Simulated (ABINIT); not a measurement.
## MgH2 (P-3m1): third-order response

Aim: Raman and infrared lines of MgH2 (P-3m1).

Main program and level: ABINIT 10.8.3; DFT LDA, scalar-relativistic, plane waves, HGH norm-conserving pseudopotentials.

The structure was built from a prototype and need not be the compound's stable phase.

## Step 1: Starting point

The structure is trigonal, space group P-3m1 (No. 164). The conventional cell has a = 3.074 Å, b = 3.074 Å, c = 4.980 Å, α = 90.00°, β = 90.00°, γ = 120.00°. Nearest to Mg lie 6 H at 2.17 Å. Nearest to H lie 3 Mg at 2.17 Å. Farther neighbours are not listed.

## Step 2: A probe with smearing

A first run with smearing and empty bands tells whether the crystal has a gap, which decides between fixed occupations and smearing later on.

The input, probe.abi:

```
# ground state
tolvrs 1.0d-08
prtden 1
prtwf 1

# basis, mesh and filling
ecut 35.0
ixc 7
ngkpt 6 6 4
nshiftk 1
shiftk 0.0 0.0 0.0
istwfk *1
occopt 7
tsmear 0.005
nband 7
nstep 100
diemac 9.0
prtebands 0
prtgsr 0

# cell and atoms
acell 3*1.0 Angstrom
rprim 
    3.073998793 0.0 0.0
    -1.536999396 2.662161046 0.0
    0.0 0.0 4.97988
ntypat 2
znucl 12 1
natom 3
typat 1 2 2
xred 
    0.0 0.0 0.0
    1/3 2/3 0.25
    2/3 1/3 0.75
pp_dirpath "./pseudo"
pseudos "Mg.hgh, H.hgh"
```

The run is started by

```bash
> OMP_NUM_THREADS=1 mpirun -n 4 abinit probe.abi > probe.log
```

Numbers of over 12 decimals in the logs are rounded to 6 here.

probe.abo, the main output file:

```text
[banners, grids, parts of the stress and lines that vanish by symmetry left out]
- input  file    -> probe.abi
- output file    -> probe.abo
- root for input  files -> probei
[...]
Symmetries : space group P-3 m 1 (#164); Bravais hP (primitive hexag.)
[...]
mpw =        2786          nfft =       55296          nkpt =          24
[...]
== DATASET  1 ==================================================================
[...]
cutoff_energies: {ecut:  35.0, pawecutdg:  -1.0, }
[...]
Exchange-correlation functional for the present dataset will be:
  LDA: Perdew-Wang 92 LSD fit to Ceperley-Alder data - ixc=7
[...]
ETOT  1  -2.031346    -2.031E+00 2.461E-02 8.119E+01
 ETOT  2  -2.041928    -1.058E-02 2.362E-04 1.103E+01
 ETOT  3  -2.042439    -5.106E-04 8.674E-05 1.297E-01
 ETOT  4  -2.042445    -6.582E-06 7.972E-06 2.630E-02
 ETOT  5  -2.042446    -1.178E-06 3.641E-06 7.092E-05
 ETOT  6  -2.042446    -2.654E-09 3.956E-07 1.745E-06
 ETOT  7  -2.042446    -1.041E-10 4.526E-07 2.867E-08
 ETOT  8  -2.042446    -1.360E-12 4.730E-08 2.707E-10
 At SCF step    8       vres2   =  2.71E-10 < tolvrs=  1.00E-08 =>converged.
[...]
sigma(1 1)=  2.35344848E-04  sigma(3 2)=  0.00000000E+00
  sigma(2 2)=  2.35344848E-04  sigma(3 1)=  0.00000000E+00
  sigma(3 3)=  4.24836467E-04  sigma(2 1)=  2.68832692E-14
[...]
convergence: {deltae: -1.360E-12, res2:  2.707E-10, residm:  4.730E-08, diffor: null, }
etotal    :  -2.04244649E+00
[...]
sigma(1 1)=  2.35344848E-04  sigma(3 2)=  0.00000000E+00
  sigma(2 2)=  2.35344848E-04  sigma(3 1)=  0.00000000E+00
  sigma(3 3)=  4.24836467E-04  sigma(2 1)=  2.68832692E-14
[...]
- sigma(1 1)=  6.92408448E+00  sigma(3 2)=  0.00000000E+00
- sigma(2 2)=  6.92408448E+00  sigma(3 1)=  0.00000000E+00
- sigma(3 3)=  1.24991204E+01  sigma(2 1)=  7.90933086E-10
[...]
fcart      6.1803819026E-29  1.7841225774E-28 -0.0000000000E+00
           strten      2.3534484797E-04  2.3534484798E-04  4.2483646679E-04
================================================================================

[key lines of the parts left out:]
pressure_GPa:  -8.7824E+00
```

Wall time 2.3 s (4 MPI ranks of Arm Neoverse V2, shared host).

Read from the output:

* volume per atom: 13.58 Å³
* pressure: -8.782 GPa
* gap on the k-mesh: 3.465 eV

A gap of 3.5 eV opens on this mesh, so the crystal is taken as an insulator; the printed pressure holds the stress of the finite basis too.

## Step 3: Rough relaxation

The typed start is rough, so a first relaxation with smearing and loose thresholds takes it towards rest cheaply.

The input, prerelax.abi:

```
# relaxation
ionmov 2
optcell 2
dilatmx 1.15
chkdilatmx 0
ntime 40
tolmxf 3.0d-04
tolvrs 1.0d-10
prtwf 0
prtden 0
chksymtnons 0

# basis, mesh and filling
ecut 35.0
ecutsm 3.0
ixc 7
ngkpt 6 6 4
nshiftk 1
shiftk 0.0 0.0 0.0
istwfk *1
occopt 7
tsmear 0.005
nband 7
nstep 100
diemac 9.0
prtebands 0
prtgsr 0

# cell and atoms
acell 3*1.0 Angstrom
rprim 
    3.073998793 0.0 0.0
    -1.536999396 2.662161046 0.0
    0.0 0.0 4.97988
ntypat 2
znucl 12 1
natom 3
typat 1 2 2
xred 
    0.0 0.0 0.0
    1/3 2/3 0.25
    2/3 1/3 0.75
pp_dirpath "./pseudo"
pseudos "Mg.hgh, H.hgh"
```

The run is started by

```bash
> OMP_NUM_THREADS=1 mpirun -n 4 abinit prerelax.abi > prerelax.log
```

prerelax.abo, the main output file:

```text
[banners, grids, parts of the stress and lines that vanish by symmetry left out]
- input  file    -> prerelax.abi
- output file    -> prerelax.abo
- root for input  files -> prerelaxi
[...]
Symmetries : space group P-3 m 1 (#164); Bravais hP (primitive hexag.)
[...]
mpw =        4164          nfft =       77760          nkpt =          24
[...]
== DATASET  1 ==================================================================
[...]
cutoff_energies: {ecut:  35.0, pawecutdg:  -1.0, }
[...]
Exchange-correlation functional for the present dataset will be:
  LDA: Perdew-Wang 92 LSD fit to Ceperley-Alder data - ixc=7
[...]
ETOT  1  -2.030404    -2.030E+00 1.914E-02 1.182E+02
 ETOT  2  -2.041686    -1.128E-02 6.172E-05 1.429E+01
 ETOT  3  -2.042146    -4.604E-04 7.929E-05 2.089E-01
 ETOT  4  -2.042153    -6.524E-06 6.715E-06 3.406E-02
 ETOT  5  -2.042154    -1.109E-06 4.877E-06 7.699E-05
[...]
ETOT  6  -2.059805    -2.043E-14 2.180E-11 8.905E-12
 At SCF step    6       vres2   =  8.90E-12 < tolvrs=  1.00E-10 =>converged.
[...]
sigma(1 1)= -9.81318165E-07  sigma(3 2)=  0.00000000E+00
  sigma(2 2)= -9.81318137E-07  sigma(3 1)=  0.00000000E+00
  sigma(3 3)=  8.28715627E-07  sigma(2 1)=  1.17688674E-13
[...]
convergence: {deltae: -2.043E-14, res2:  8.905E-12, residm:  2.180E-11, diffor: null, }
etotal    :  -2.05980470E+00
[...]
At Broyd/MD step   7, gradients are converged :
[...]
sigma(1 1)= -9.81318165E-07  sigma(3 2)=  0.00000000E+00
  sigma(2 2)= -9.81318137E-07  sigma(3 1)=  0.00000000E+00
  sigma(3 3)=  8.28715627E-07  sigma(2 1)=  1.17688674E-13
[...]
- sigma(1 1)= -2.88713772E-02  sigma(3 2)=  0.00000000E+00
- sigma(2 2)= -2.88713764E-02  sigma(3 1)=  0.00000000E+00
- sigma(3 3)=  2.43816555E-02  sigma(2 1)=  3.46252032E-09
[...]
fcart     -0.0000000000E+00  2.9738464076E-28 -0.0000000000E+00
           strten     -9.8131816536E-07 -9.8131813744E-07  8.2871562732E-07
================================================================================

[key lines of the parts left out:]
pressure_GPa:   1.1120E-02
Total energy (etotal) [Ha]= -2.05980470283734E+00
```

Elapsed: 19 s, on 4 MPI ranks.

Relaxation path:

```csv
step,energy less that of the first step (eV),largest force (eV/Å),volume (Å³)
1,0.0000,1.1075,40.75
2,-0.0807,1.0343,39.73
3,-0.4364,0.0693,29.78
4,-0.4575,0.1704,31.59
5,-0.4614,0.1473,31.55
6,-0.4801,0.0039,31.64
7,-0.4803,0.0032,31.70
```

```csv
cell as run,before,after,change
a (Å),3.074,2.951,-4.0 %
b (Å),3.074,2.951,-4.0 %
c (Å),4.980,4.204,-15.6 %
volume (Å³/atom),13.58,10.57,-22.2 %
```

The atoms that moved most (Å, as changes of fractional coordinates times the final cell):

```csv
atom,dx,dy,dz,length
H3,0.000,0.000,0.121,0.121
H2,0.000,0.000,-0.121,0.121
```

Final coordinates:

```xyz
3
Lattice="2.9507 0.0000 0.0000 -1.4754 2.5554 0.0000 0.0000 0.0000 4.2037" Properties=species:S:1:pos:R:3 pbc="T T T"
Mg    0.0000    0.0000    0.0000
H     0.0000    1.7036    0.9294
H     1.4754    0.8518    3.2743
```

Read from the output:

```yaml
volume_per_atom: 10.57 Å³
pressure: 0.01112 GPa
gap_on_the_k_mesh: 3.772 eV
```

The volume changes by -22.2 % in this run and stands -22.2 % from the first cell.

## Step 4: Rough relaxation

The cell changed much, so the rough relaxation is repeated on a basis made for the new cell.

prerelax.abi, as its differences from that of step 3:

```diff
@@ -31,5 +31,5 @@
 rprim 
-    3.073998793 0.0 0.0
-    -1.536999396 2.662161046 0.0
-    0.0 0.0 4.97988
+    2.950732433 0.0 0.0
+    -1.475366216 2.555409247 0.0
+    0.0 0.0 4.203673632
 ntypat 2
@@ -40,4 +40,4 @@
     0.0 0.0 0.0
-    1/3 2/3 0.25
-    2/3 1/3 0.75
+    1/3 2/3 0.2210974695
+    2/3 1/3 0.7789025305
 pp_dirpath "./pseudo"
```

prerelax.abo, the main output file:

```text
[banners, grids, parts of the stress and lines that vanish by symmetry left out]
- input  file    -> prerelax.abi
- output file    -> prerelax.abo
- root for input  files -> prerelaxi
[...]
Symmetries : space group P-3 m 1 (#164); Bravais hP (primitive hexag.)
[...]
mpw =        3276          nfft =       64800          nkpt =          24
[...]
== DATASET  1 ==================================================================
[...]
cutoff_energies: {ecut:  35.0, pawecutdg:  -1.0, }
[...]
Exchange-correlation functional for the present dataset will be:
  LDA: Perdew-Wang 92 LSD fit to Ceperley-Alder data - ixc=7
[...]
ETOT  1  -2.042479    -2.042E+00 2.436E-02 1.414E+02
 ETOT  2  -2.059482    -1.700E-02 1.484E-03 8.594E+00
 ETOT  3  -2.059796    -3.143E-04 1.136E-04 2.555E-01
 ETOT  4  -2.059804    -8.668E-06 1.210E-05 6.649E-03
 ETOT  5  -2.059805    -2.094E-07 1.515E-05 1.934E-05
 ETOT  6  -2.059805    -5.776E-10 4.721E-05 1.854E-07
 ETOT  7  -2.059805    -8.037E-12 2.028E-05 7.694E-09
 ETOT  8  -2.059805    -3.468E-13 5.863E-05 6.187E-11
 At SCF step    8       vres2   =  6.19E-11 < tolvrs=  1.00E-10 =>converged.
[...]
sigma(1 1)= -9.81268810E-07  sigma(3 2)=  0.00000000E+00
  sigma(2 2)= -9.81268687E-07  sigma(3 1)=  0.00000000E+00
  sigma(3 3)=  8.28757629E-07  sigma(2 1)=  1.22605061E-13
[...]
convergence: {deltae: -3.468E-13, res2:  6.187E-11, residm:  5.863E-05, diffor: null, }
etotal    :  -2.05980470E+00
[...]
At Broyd/MD step   1, gradients are converged :
[...]
sigma(1 1)= -9.81268810E-07  sigma(3 2)=  0.00000000E+00
  sigma(2 2)= -9.81268687E-07  sigma(3 1)=  0.00000000E+00
  sigma(3 3)=  8.28757629E-07  sigma(2 1)=  1.22605061E-13
[...]
- sigma(1 1)= -2.88699251E-02  sigma(3 2)=  0.00000000E+00
- sigma(2 2)= -2.88699215E-02  sigma(3 1)=  0.00000000E+00
- sigma(3 3)=  2.43828913E-02  sigma(2 1)=  3.60716542E-09
[...]
fcart     -0.0000000000E+00  5.9476928109E-28 -0.0000000000E+00
           strten     -9.8126881048E-07 -9.8126868722E-07  8.2875762891E-07
================================================================================

[key lines of the parts left out:]
pressure_GPa:   1.1119E-02
Total energy (etotal) [Ha]= -2.05980470283344E+00
```

It took 3 s on 4 MPI ranks; 11 s of CPU time.

Little changed from the start: no atom moved by 0.005 Å and no cell edge by 0.1 %.

The volume changes by +0.0 % in this run and stands -22.2 % from the first cell.

## Step 5: Relaxing the cell and atoms

The harmonic expansion needs vanishing forces, and a free crystal bears no stress, so cell and atoms are brought to rest. Stress is more sensitive to the basis than forces are: the last 3 Ha under the cutoff are smoothed with ecutsm, and the cutoff is raised above that of the later runs.

The input, relax.abi:

```
# relaxation
ionmov 2
optcell 2
dilatmx 1.08
ntime 40
tolmxf 1.0d-05
tolvrs 1.0d-14
prtwf 0
prtden 0
chksymtnons 0

# basis, mesh and filling
ecut 43.0
ecutsm 3.0
ixc 7
ngkpt 6 6 4
nshiftk 1
shiftk 0.0 0.0 0.0
istwfk *1
occopt 1
nband 2
nstep 100
diemac 9.0
prtebands 0
prtgsr 0

# cell and atoms
acell 3*1.0 Angstrom
rprim 
    2.950732435 0.0 0.0
    -1.475366217 2.555409249 0.0
    0.0 0.0 4.203673635
ntypat 2
znucl 12 1
natom 3
typat 1 2 2
xred 
    0.0 0.0 0.0
    1/3 2/3 0.2210974695
    2/3 1/3 0.7789025305
pp_dirpath "./pseudo"
pseudos "Mg.hgh, H.hgh"
```

The run is started by

```bash
> OMP_NUM_THREADS=1 mpirun -n 4 abinit relax.abi > relax.log
```

relax.abo, the main output file:

```text
[banners, grids, parts of the stress and lines that vanish by symmetry left out]
- input  file    -> relax.abi
- output file    -> relax.abo
- root for input  files -> relaxi
[...]
Symmetries : space group P-3 m 1 (#164); Bravais hP (primitive hexag.)
[...]
mpw =        3666          nfft =       69984          nkpt =          24
[...]
== DATASET  1 ==================================================================
[...]
cutoff_energies: {ecut:  43.0, pawecutdg:  -1.0, }
[...]
Exchange-correlation functional for the present dataset will be:
  LDA: Perdew-Wang 92 LSD fit to Ceperley-Alder data - ixc=7
[...]
ETOT  1  -2.047371    -2.047E+00 5.787E-02 1.483E+02
 ETOT  2  -2.060929    -1.356E-02 3.756E-08 9.856E+00
 ETOT  3  -2.061264    -3.348E-04 3.533E-06 2.063E-01
 ETOT  4  -2.061270    -5.721E-06 7.542E-08 6.906E-03
 ETOT  5  -2.061270    -2.026E-07 2.651E-09 1.714E-05
[...]
At SCF step   10       vres2   =  3.16E-15 < tolvrs=  1.00E-14 =>converged.
[...]
sigma(1 1)=  1.16593847E-06  sigma(3 2)=  0.00000000E+00
  sigma(2 2)=  1.16593872E-06  sigma(3 1)=  0.00000000E+00
  sigma(3 3)=  2.11684782E-06  sigma(2 1)=  1.22184899E-13
[...]
convergence: {deltae: -1.599E-14, res2:  3.158E-15, residm:  5.660E-20, diffor: null, }
etotal    :  -2.06127024E+00
[...]
ETOT  1  -2.061270    -2.061E+00 6.843E-06 4.580E-05
[...]
At SCF step    7       vres2   =  5.41E-16 < tolvrs=  1.00E-14 =>converged.
[...]
sigma(1 1)=  9.27571727E-07  sigma(3 2)=  0.00000000E+00
  sigma(2 2)=  9.27571981E-07  sigma(3 1)=  0.00000000E+00
  sigma(3 3)=  1.95481233E-06  sigma(2 1)=  1.22264237E-13
[...]
convergence: {deltae: -7.105E-14, res2:  5.408E-16, residm:  2.069E-21, diffor: null, }
etotal    :  -2.06127029E+00
[...]
ETOT  1  -2.061270    -2.061E+00 4.502E-06 1.893E-03
[...]
At SCF step    8       vres2   =  5.92E-16 < tolvrs=  1.00E-14 =>converged.
[...]
sigma(1 1)= -6.24143157E-07  sigma(3 2)=  0.00000000E+00
  sigma(2 2)= -6.24142902E-07  sigma(3 1)=  0.00000000E+00
  sigma(3 3)=  8.29820471E-07  sigma(2 1)=  1.22791243E-13
[...]
convergence: {deltae: -4.219E-14, res2:  5.925E-16, residm:  1.357E-21, diffor: null, }
etotal    :  -2.06127044E+00
[...]
ETOT  1  -2.061270    -2.061E+00 1.745E-09 3.381E-06
[...]
At SCF step    6       vres2   =  1.02E-15 < tolvrs=  1.00E-14 =>converged.
[...]
sigma(1 1)= -6.44051552E-07  sigma(3 2)=  0.00000000E+00
  sigma(2 2)= -6.44051297E-07  sigma(3 1)=  0.00000000E+00
  sigma(3 3)=  7.46090119E-07  sigma(2 1)=  1.22808779E-13
[...]
convergence: {deltae: -4.574E-14, res2:  1.017E-15, residm:  3.811E-20, diffor: null, }
etotal    :  -2.06127045E+00
[...]
ETOT  1  -2.061270    -2.061E+00 2.455E-07 1.571E-03
[...]
sigma(1 1)= -2.46644030E-07  sigma(3 2)=  0.00000000E+00
  sigma(2 2)= -2.46643775E-07  sigma(3 1)=  0.00000000E+00
[...]
convergence: {deltae: -4.974E-14, res2:  2.485E-16, residm:  3.444E-21, diffor: null, }
etotal    :  -2.06127057E+00
[...]
ETOT  1  -2.061271    -2.061E+00 1.655E-09 3.759E-04
[...]
convergence: {deltae: -1.688E-14, res2:  2.162E-16, residm:  6.520E-21, diffor: null, }
etotal    :  -2.06127059E+00
[...]
ETOT  1  -2.061271    -2.061E+00 1.153E-09 3.870E-04
[...]
convergence: {deltae: -3.642E-14, res2:  2.429E-16, residm:  7.482E-21, diffor: null, }
etotal    :  -2.06127060E+00
[...]
ETOT  1  -2.061271    -2.061E+00 2.110E-10 5.376E-04
[...]
convergence: {deltae: -4.130E-14, res2:  2.508E-16, residm:  8.971E-21, diffor: null, }
etotal    :  -2.06127062E+00
[...]
ETOT  1  -2.061271    -2.061E+00 6.898E-09 2.398E-03
[...]
convergence: {deltae: -1.155E-14, res2:  1.382E-15, residm:  2.525E-20, diffor: null, }
etotal    :  -2.06127067E+00
[...]
ETOT  1  -2.061271    -2.061E+00 6.531E-06 3.289E-03
[...]
convergence: {deltae: -1.554E-14, res2:  4.461E-15, residm:  1.826E-20, diffor: null, }
etotal    :  -2.06127073E+00
[...]
ETOT  1  -2.061271    -2.061E+00 9.595E-08 1.206E-03
[...]
At SCF step    7       vres2   =  7.01E-15 < tolvrs=  1.00E-14 =>converged.
[...]
sigma(2 2)=  4.89700341E-07  sigma(3 1)=  0.00000000E+00
  sigma(3 3)=  1.37731483E-07  sigma(2 1)=  1.23028505E-13
[...]
convergence: {deltae: -4.441E-15, res2:  7.005E-15, residm:  2.422E-20, diffor: null, }
etotal    :  -2.06127077E+00
[...]
ETOT  1  -2.061271    -2.061E+00 5.186E-11 4.266E-05
[...]
ETOT  6  -2.061271     8.882E-15 8.226E-19 3.084E-14
 ETOT  7  -2.061271     5.373E-14 2.621E-21 7.561E-16
 At SCF step    7       vres2   =  7.56E-16 < tolvrs=  1.00E-14 =>converged.
[...]
sigma(1 1)=  9.82235140E-08  sigma(3 2)=  0.00000000E+00
  sigma(2 2)=  9.82237698E-08  sigma(3 1)=  0.00000000E+00
  sigma(3 3)=  4.03417480E-08  sigma(2 1)=  1.23150173E-13
[...]
convergence: {deltae:  5.373E-14, res2:  7.561E-16, residm:  2.621E-21, diffor: null, }
etotal    :  -2.06127078E+00
[...]
At Broyd/MD step  12, gradients are converged :
[...]
sigma(1 1)=  9.82235140E-08  sigma(3 2)=  0.00000000E+00
  sigma(2 2)=  9.82237698E-08  sigma(3 1)=  0.00000000E+00
  sigma(3 3)=  4.03417480E-08  sigma(2 1)=  1.23150173E-13
[...]
- sigma(1 1)=  2.88983555E-03  sigma(3 2)=  0.00000000E+00
- sigma(2 2)=  2.88984308E-03  sigma(3 1)=  0.00000000E+00
- sigma(3 3)=  1.18689520E-03  sigma(2 1)=  3.62320319E-09
[...]
fcart     -2.5757963164E-28  4.4614100896E-28 -0.0000000000E+00
           strten      9.8223513992E-08  9.8223769792E-08  4.0341747961E-08
================================================================================

[key lines of the parts left out:]
pressure_GPa:  -2.3222E-03
Total energy (etotal) [Ha]= -2.06127077514935E+00
```

Run time: 11 s. Hardware: 4 MPI ranks; 44 s of CPU time.

Step by step:

```csv
step,energy less that of the first step (eV),largest force (eV/Å),volume (Å³)
1,0.0000,0.0017,31.70
2,0.0000,0.0012,31.69
3,0.0000,0.0016,31.66
4,0.0000,0.0017,31.66
5,0.0000,0.0032,31.64
6,0.0000,0.0031,31.64
7,0.0000,0.0027,31.64
8,0.0000,0.0022,31.64
9,0.0000,0.0011,31.64
10,0.0000,0.0000,31.62
11,0.0000,0.0004,31.61
12,0.0000,0.0002,31.60
```

```csv
"conventional cell, symmetrised",before,after,change
a (Å),2.951,2.950,-0.0 %
b (Å),2.951,2.950,-0.0 %
c (Å),4.204,4.192,-0.3 %
volume (Å³/atom),10.57,10.53,-0.3 %
```

Final coordinates:

```
Mg H
1.0
     2.95031    0.00000    0.00000
    -1.47515    2.55504    0.00000
     0.00000    0.00000    4.19195
Mg H
1 2
Direct
  0.00000 0.00000 0.00000
  0.33333 0.66667 0.22161
  0.66667 0.33333 0.77839
```

Numbers from this step:

| Item | Value |
| --- | --- |
| volume per atom | 10.53 Å³ |
| pressure | -0.002322 GPa |

The volume changes by -0.3 % in this run and stands -22.5 % from the first cell.

## Step 6: Ground state

The response is built on these wavefunctions, so the potential is converged far more tightly than an energy would need. The mesh is shifted off Γ, since shifted meshes converge sums over the zone faster.

The input, gs.abi:

```
# ground state
tolvrs 1.0d-16
prtden 1
prtwf 1

# basis, mesh and filling
ecut 35.0
ixc 7
ngkpt 6 6 4
nshiftk 1
shiftk 0.0 0.0 0.5
istwfk *1
occopt 1
nband 2
nstep 100
diemac 9.0
prtebands 0
prtgsr 0

# cell and atoms
acell 3*1.0 Angstrom
rprim 
    2.950308827 0.0 0.0
    -1.475154413 2.555042393 0.0
    0.0 0.0 4.191948116
ntypat 2
znucl 12 1
natom 3
typat 1 2 2
xred 
    0.0 0.0 0.0
    1/3 2/3 0.2216135567
    2/3 1/3 0.7783864433
pp_dirpath "./pseudo"
pseudos "Mg.hgh, H.hgh"
```

The run is started by

```bash
> OMP_NUM_THREADS=1 mpirun -n 4 abinit gs.abi > gs.log
```

gs.abo, the main output file:

```text
[banners, grids, parts of the stress and lines that vanish by symmetry left out]
- input  file    -> gs.abi
- output file    -> gs.abo
- root for input  files -> gsi
[...]
Symmetries : space group P-3 m 1 (#164); Bravais hP (primitive hexag.)
[...]
mpw =        2127          nfft =       40500          nkpt =          20
[...]
== DATASET  1 ==================================================================
[...]
cutoff_energies: {ecut:  35.0, pawecutdg:  -1.0, }
[...]
Exchange-correlation functional for the present dataset will be:
  LDA: Perdew-Wang 92 LSD fit to Ceperley-Alder data - ixc=7
[...]
ETOT  1  -2.048059    -2.048E+00 3.438E-02 9.190E+01
 ETOT  2  -2.059915    -1.186E-02 1.111E-08 4.359E+00
 ETOT  3  -2.060157    -2.414E-04 1.523E-06 1.633E-01
 ETOT  4  -2.060165    -8.658E-06 8.527E-08 2.924E-03
 ETOT  5  -2.060166    -1.638E-07 1.364E-09 8.320E-06
[...]
ETOT 10  -2.060166    -5.773E-15 3.134E-20 1.117E-15
 ETOT 11  -2.060166     1.066E-14 2.119E-22 1.844E-17
 At SCF step   11       vres2   =  1.84E-17 < tolvrs=  1.00E-16 =>converged.
[...]
sigma(1 1)=  2.26542665E-05  sigma(3 2)=  0.00000000E+00
  sigma(2 2)=  2.26542664E-05  sigma(3 1)=  0.00000000E+00
  sigma(3 3)=  2.45581994E-05  sigma(2 1)=  1.18753903E-13
[...]
convergence: {deltae:  1.066E-14, res2:  1.844E-17, residm:  2.119E-22, diffor: null, }
etotal    :  -2.06016557E+00
[...]
sigma(1 1)=  2.26542665E-05  sigma(3 2)=  0.00000000E+00
  sigma(2 2)=  2.26542664E-05  sigma(3 1)=  0.00000000E+00
  sigma(3 3)=  2.45581994E-05  sigma(2 1)=  1.18753903E-13
[...]
- sigma(1 1)=  6.66511532E-01  sigma(3 2)=  0.00000000E+00
- sigma(2 2)=  6.66511530E-01  sigma(3 1)=  0.00000000E+00
- sigma(3 3)=  7.22527171E-01  sigma(2 1)=  3.49386045E-09
[...]
fcart     -0.0000000000E+00 -0.0000000000E+00 -0.0000000000E+00
           strten      2.2654266526E-05  2.2654266435E-05  2.4558199381E-05
================================================================================

[key lines of the parts left out:]
pressure_GPa:  -6.8518E-01
```

Wall time 1.4 s (4 MPI ranks).

Read from the output:

```yaml
pressure: -0.6852 GPa
```

The cell stands at -0.69 GPa: the relaxation ran with a smoothed and higher cutoff and on another k mesh.

(Part 1 of 3 ends here.)

[Host names and launcher messages were left out of these logs when they were recorded.]

[Logs are printed without paths, hosts, clocks, repeated set-up lines and the standing remarks that a program may print on its own settings, such as how far it seeks lower states.]

[Hosts, paths, dates, database ids (printed as entryN), source tags and the programs' standing remarks are cut or masked in the printed files.]
